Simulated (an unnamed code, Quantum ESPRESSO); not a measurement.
# Screening and band shifts of 1T-IrS2, 1 layer, part 2 of 6

Aim: how 1T-IrS2, 1 layer screens a field along its normal, and what the field does to its bands.

Quantum ESPRESSO 7.5; plane-wave DFT, PBE, GBRV ultrasoft pseudopotentials; geometry and cross-check by the unnamed code with PAW datasets.

So far: The starting structure; Relaxation with the unnamed code.

### Step 3. Ground state: no field

The zero-field run is the reference. tefield and dipfield are on already, so that all runs share k-points and boundary.

Level of this step: plane-wave DFT, PBE, GBRV ultrasoft pseudopotentials (Quantum ESPRESSO 7.5).

Input file f0.in:

```
&control
  prefix = 'f0'
  outdir = './out'
  pseudo_dir = './pseudo'
  calculation = 'scf'
  tprnfor = .true.
  tefield = .true.
  dipfield = .true.
/
&system
  ibrav = 0
  nat = 3
  ntyp = 2
  ecutwfc = 40
  ecutrho = 200
  occupations = 'smearing'
  smearing = 'fd'
  degauss = 0.004
  edir = 3
  emaxpos = 0.97
  eopreg = 0.04
  eamp = 0.0
/
&electrons
  conv_thr = 1e-09
  mixing_beta = 0.4
  electron_maxstep = 120
  mixing_mode = 'plain'
/
ATOMIC_SPECIES
  S   32.0600  s_pbe_v1.4.uspp.F.UPF
  Ir  192.2170  ir_pbe_v1.2.uspp.F.UPF
CELL_PARAMETERS angstrom
  3.56180968393974 0.00000000000000 0.00000000000000
  -1.78090484196987 3.08461766973724 0.00000000000000
  0.00000000000000 0.00000000000000 19.62775523620000
ATOMIC_POSITIONS crystal
  S   0.666666666667 0.333333333333 0.439148526026
  Ir  -0.000000000000 -0.000000000000 0.499999993362
  S   0.333333333333 0.666666666667 0.560851480611
K_POINTS automatic
  12 12 1 0 0 0
```

The run is started by

```
$ OMP_NUM_THREADS=1 mpirun -n 4 pw.x -nk 4 -in f0.in > f0.out
```

What it wrote:

```text
Program PWSCF v.7.5 starts
[citation notice left out]

     Parallel version (MPI & OpenMP), running on       4 processor cores
     Number of MPI processes:                 4
     Threads/MPI process:                     1

     MPI processes distributed on     1 nodes
[...]
Current dimensions of program PWSCF are:
     Max number of different atomic species (ntypx) = 10
     Max number of k-points (npk) =  40000
     Max angular momentum in pseudopotentials (lmaxx) =  4
     Presently no symmetry can be used with electric field

     K-points division:     npool     =       4
     Subspace diagonalization in iterative solution of the eigenvalue problem:
     a serial algorithm will be used

     G-vector sticks info
     --------------------
     sticks:   dense  smooth     PW     G-vecs:    dense   smooth      PW
     Sum         637     499    163                69443    49739    9451

     Using Slab Decomposition

     bravais-lattice index     =            0
     lattice parameter (alat)  =       6.7308  a.u.
     unit-cell volume          =    1455.2556 (a.u.)^3
     number of atoms/cell      =            3
     number of atomic types    =            2
     number of electrons       =        27.00
     number of Kohn-Sham states=           18
     kinetic-energy cutoff     =      40.0000  Ry
     charge density cutoff     =     200.0000  Ry
     scf convergence threshold =      1.0E-09
     mixing beta               =       0.4000
     number of iterations used =            8  plain     mixing
     Exchange-correlation= SLA  PW   PBE  PBE
                           (   1   4   3   4   0   0   0)

     celldm(1)=   6.730845  celldm(2)=   0.000000  celldm(3)=   0.000000
     celldm(4)=   0.000000  celldm(5)=   0.000000  celldm(6)=   0.000000

     crystal axes: (cart. coord. in units of alat)
               a(1) = (   1.000000   0.000000   0.000000 )
               a(2) = (  -0.500000   0.866025   0.000000 )
               a(3) = (   0.000000   0.000000   5.510613 )

     reciprocal axes: (cart. coord. in units 2 pi/alat)
               b(1) = (  1.000000  0.577350 -0.000000 )
               b(2) = (  0.000000  1.154701  0.000000 )
               b(3) = (  0.000000 -0.000000  0.181468 )

     PseudoPot. # 1 for S  read from file:
     ./pseudo/s_pbe_v1.4.uspp.F.UPF
     Pseudo is Ultrasoft + core correction, Zval =  6.0
     Generated by new atomic code, or converted to UPF format
     Using radial grid of  907 points,  6 beta functions with:
                l(1) =   0
                l(2) =   0
                l(3) =   1
                l(4) =   1
                l(5) =   2
                l(6) =   2
     Q(r) pseudized with  8 coefficients,  rinner =    1.300   1.300   1.300
                                                       1.300   1.300

     PseudoPot. # 2 for Ir read from file:
     ./pseudo/ir_pbe_v1.2.uspp.F.UPF
     Pseudo is Ultrasoft + core correction, Zval = 15.0
     Generated by new atomic code, or converted to UPF format
     Using radial grid of  983 points,  7 beta functions with:
                l(1) =   0
                l(2) =   0
                l(3) =   1
                l(4) =   1
                l(5) =   1
                l(6) =   2
                l(7) =   2
     Q(r) pseudized with  8 coefficients,  rinner =    1.400   1.400   1.400
                                                       1.400   1.400

     atomic species   valence    mass     pseudopotential
     S                 6.00    32.06000     S ( 1.00)
     Ir               15.00   192.21700     Ir( 1.00)

     No symmetry found

   Cartesian axes

     site n.     atom                  positions (alat units)
         1        S      tau(   1) = (   0.5000000   0.2886751   2.4199776  )
         2        Ir     tau(   2) = (   0.0000000   0.0000000   2.7553065  )
         3        S      tau(   3) = (  -0.0000000   0.5773503   3.0906355  )

     number of k points=    74  Fermi-Dirac smearing, width (Ry)=  0.0040
                       cart. coord. in units 2pi/alat
        k(    1) = (   0.0000000   0.0000000   0.0000000), wk =   0.0138889
        k(    2) = (   0.0000000   0.0962250   0.0000000), wk =   0.0277778
        k(    3) = (   0.0000000   0.1924501   0.0000000), wk =   0.0277778
        k(    4) = (   0.0000000   0.2886751   0.0000000), wk =   0.0277778
        k(    5) = (   0.0000000   0.3849002   0.0000000), wk =   0.0277778
        k(    6) = (   0.0000000   0.4811252   0.0000000), wk =   0.0277778
        k(    7) = (   0.0000000  -0.5773503   0.0000000), wk =   0.0138889
        k(    8) = (   0.0833333   0.0481125   0.0000000), wk =   0.0277778
        k(    9) = (   0.0833333   0.1443376   0.0000000), wk =   0.0277778
        k(   10) = (   0.0833333   0.2405626   0.0000000), wk =   0.0277778
[...]
k(   74) = (  -0.5000000  -0.8660254   0.0000000), wk =   0.0138889

     Dense  grid:    69443 G-vectors     FFT dimensions: (  32,  32, 180)

     Smooth grid:    49739 G-vectors     FFT dimensions: (  27,  27, 150)

     Initial potential from superposition of free atoms

     starting charge      26.4999, renormalised to      27.0000

     negative rho (up, down):  3.727E-01 0.000E+00

     Adding external electric field

     Computed dipole along edir(3) :
        Dipole               -0.0000 Ry au,         -0.0000 Debye
        Dipole field         -0.0000 Ry au,

        Potential amp.        0.0000 Ry
        Total length         35.6074 bohr

     Starting wfcs are   20 randomized atomic wfcs

     Self-consistent Calculation

     iteration #  1     ecut=    40.00 Ry     beta= 0.40
     Davidson diagonalization with overlap
     ethr =  1.00E-02,  avg # of iterations =  5.3

     negative rho (up, down):  3.235E-01 0.000E+00

     Adding external electric field

     Computed dipole along edir(3) :
        Dipole               -0.0003 Ry au,         -0.0007 Debye
        Dipole field         -0.0000 Ry au,

        Potential amp.        0.0002 Ry
        Total length         35.6074 bohr

     total energy              =    -229.35727723 Ry
     estimated scf accuracy    <       1.89018500 Ry

     iteration #  2     ecut=    40.00 Ry     beta= 0.40
[...]
negative rho (up, down):  3.309E-01 0.000E+00

[...]
Dipole                0.0005 Ry au,          0.0012 Debye
[...]
total energy              =    -229.78791110 Ry
     estimated scf accuracy    <       1.59808452 Ry

     iteration #  3     ecut=    40.00 Ry     beta= 0.40
[...]
negative rho (up, down):  3.153E-01 0.000E+00

[...]
Dipole               -0.0029 Ry au,         -0.0074 Debye
[...]
total energy              =    -230.01755851 Ry
     estimated scf accuracy    <       0.01958681 Ry

     iteration #  4     ecut=    40.00 Ry     beta= 0.40
[...]
negative rho (up, down):  3.153E-01 0.000E+00

[...]
Dipole                0.0111 Ry au,          0.0282 Debye
[...]
total energy              =    -230.02565565 Ry
     estimated scf accuracy    <       0.00481881 Ry

     iteration #  5     ecut=    40.00 Ry     beta= 0.40
[...]
negative rho (up, down):  3.127E-01 0.000E+00

[...]
Dipole               -0.0292 Ry au,         -0.0741 Debye
[...]
total energy              =    -230.02619374 Ry
     estimated scf accuracy    <       0.00147573 Ry

     iteration #  6     ecut=    40.00 Ry     beta= 0.40
[...]
negative rho (up, down):  3.113E-01 0.000E+00

[...]
Dipole                0.0012 Ry au,          0.0030 Debye
[...]
total energy              =    -230.02610306 Ry
     estimated scf accuracy    <       0.00465816 Ry

     iteration #  7     ecut=    40.00 Ry     beta= 0.40
[...]
negative rho (up, down):  3.117E-01 0.000E+00

[...]
Dipole                0.0008 Ry au,          0.0019 Debye
[...]
total energy              =    -230.02645893 Ry
     estimated scf accuracy    <       0.00010493 Ry

     iteration #  8     ecut=    40.00 Ry     beta= 0.40
[...]
negative rho (up, down):  3.117E-01 0.000E+00

[...]
Dipole               -0.0001 Ry au,         -0.0003 Debye
[...]
total energy              =    -230.02648942 Ry
     estimated scf accuracy    <       0.00003486 Ry

     iteration #  9     ecut=    40.00 Ry     beta= 0.40
[...]
negative rho (up, down):  3.117E-01 0.000E+00

[...]
Dipole               -0.0000 Ry au,         -0.0001 Debye
[...]
total energy              =    -230.02649496 Ry
     estimated scf accuracy    <       0.00000030 Ry

     iteration # 10     ecut=    40.00 Ry     beta= 0.40
[...]
negative rho (up, down):  3.118E-01 0.000E+00

[...]
Dipole               -0.0000 Ry au,         -0.0000 Debye
[...]
total energy              =    -230.02649582 Ry
     estimated scf accuracy    <       0.00000016 Ry

     iteration # 11     ecut=    40.00 Ry     beta= 0.40
[...]
negative rho (up, down):  3.118E-01 0.000E+00

[...]
Dipole                0.0000 Ry au,          0.0000 Debye
[...]
total energy              =    -230.02649589 Ry
     estimated scf accuracy    <          9.5E-09 Ry

     iteration # 12     ecut=    40.00 Ry     beta= 0.40
[...]
negative rho (up, down):  3.118E-01 0.000E+00

[...]
Dipole                0.0000 Ry au,          0.0001 Debye
[...]
End of self-consistent calculation

          k = 0.0000 0.0000 0.0000 (  6231 PWs)   bands (ev):

   -50.6660 -50.6660 -50.6659 -16.2295 -13.8689  -7.3259  -7.3259  -7.0783
    -4.0042  -4.0042  -2.8163  -2.3932  -2.3932  -2.0375   1.9197   1.9197
     3.2763   3.5582

          k = 0.0000 0.0962 0.0000 (  6217 PWs)   bands (ev):

   -50.6682 -50.6666 -50.6656 -16.1405 -13.8947  -7.3308  -7.2658  -6.9974
    -4.2652  -4.1598  -2.8363  -2.6488  -2.2477  -1.6802   1.4480   1.7813
     3.4447   3.7133

          k = 0.0000 0.1925 0.0000 (  6196 PWs)   bands (ev):

   -50.6743 -50.6681 -50.6647 -15.8847 -13.9652  -7.3207  -7.1024  -6.7717
    -4.9880  -4.4496  -3.1996  -2.3351  -2.0299  -1.4635   0.6924   1.5215
     3.8578   4.0655

          k = 0.0000 0.2887 0.0000 (  6214 PWs)   bands (ev):

   -50.6825 -50.6701 -50.6636 -15.4998 -14.0608  -7.2924  -6.8915  -6.5308
    -5.7332  -4.6491  -3.3944  -2.3015  -2.0395  -1.5766   0.4254   1.3989
     4.1900   4.5238

          k = 0.0000 0.3849 0.0000 (  6230 PWs)   bands (ev):

   -50.6907 -50.6722 -50.6625 -15.0617 -14.1509  -7.5470  -6.7219  -6.5404
    -5.6920  -4.6260  -3.5551  -2.7340  -2.3577  -1.9395   0.8277   1.4806
     3.8939   5.2325

          k = 0.0000 0.4811 0.0000 (  6238 PWs)   bands (ev):

   -50.6968 -50.6737 -50.6617 -14.7042 -14.1981  -8.0825  -6.6449  -6.2378
    -5.4882  -4.3732  -3.6531  -3.0844  -2.8308  -2.4963   1.3835   1.6250
     3.8489   5.0599

[...]
the Fermi energy is    -1.7661 ev

!    total energy              =    -230.02649592 Ry
     estimated scf accuracy    <          9.1E-10 Ry
     smearing contrib. (-TS)   =      -0.00233089 Ry
     internal energy E=F+TS    =    -230.02416502 Ry

     The total energy is F=E-TS. E is the sum of the following terms:
     one-electron contribution =   -1041.80676021 Ry
     hartree contribution      =     523.47155687 Ry
     xc contribution           =     -67.22868254 Ry
     ewald contribution        =     355.53972086 Ry
     electric field correction =       0.00000000 Ry

     convergence has been achieved in  12 iterations

     negative rho (up, down):  3.118E-01 0.000E+00

     Forces acting on atoms (cartesian axes, Ry/au):

     atom    1 type  1   force =    -0.00000006   -0.00000004   -0.00100907
     atom    2 type  2   force =     0.00000001    0.00000010    0.00000033
     atom    3 type  1   force =     0.00000005   -0.00000006    0.00100874

     Total force =     0.001427     Total SCF correction =     0.000106

[...]
=------------------------------------------------------------------------------=
   JOB DONE.
=------------------------------------------------------------------------------=
[key lines of the parts left out:]
Dipole field          0.0000 Ry au,
```

Hardware: 4 MPI ranks of Arm Neoverse V1, shared host.

Numbers from this step:

| Quantity | Value |
| --- | --- |
| free energy | -3129.6699 eV |
| energy at zero smearing | -3129.6541 eV |
| Fermi energy | -1.766 eV |
| dipole along the normal | 2.08e-5 e·Å |

The run needed 12 iterations to bring the estimated error under 1e-09 Ry; the largest force on any atom, held or free, is 0.03 eV/Å.

### Step 4. Electrostatic potential

The vacuum level is read from the electrostatic potential (plot_num = 11), averaged over planes.

Input file f0.pot.in:

```
&inputpp
  prefix = 'f0'
  outdir = './out'
  filplot = 'f0.pot.dat'
  plot_num = 11
/
```

The run is started by

```
$ OMP_NUM_THREADS=1 mpirun -n 4 pp.x -in f0.pot.in > f0.pot.out
```

Read from the output:

| Quantity | Value |
| --- | --- |
| work function of the upper face | 5.842 eV |
| slope of the potential above | 2.16e-5 eV/Å |
| upper vacuum line continued to the top atoms, over the Fermi level | 5.842 eV |
| work function of the lower face | 5.842 eV |
| slope of the potential below | -1.80e-5 eV/Å |
| lower vacuum line continued to the bottom atoms, over the Fermi level | 5.842 eV |

The vacuum is flat to 0.1 meV/Å, so its level is well defined. Inside the slab the curve depends on the local part of the pseudopotentials; only the vacuum level has a meaning of its own.

(Continued in part 3 of 6.)

[Logs are printed without paths, hosts, clocks, repeated set-up lines and the standing remarks that a program may print on its own settings, such as how far it seeks lower states.]

[Hosts, paths, dates, database ids (printed as entryN), source tags and the programs' standing remarks are cut or masked in the printed files.]

[Maps of the electrostatic potential energy from the unnamed code leave out the sawtooth potential of an applied field or a dipole correction, so their vacuum need not be flat; planar profiles and work functions include it.]
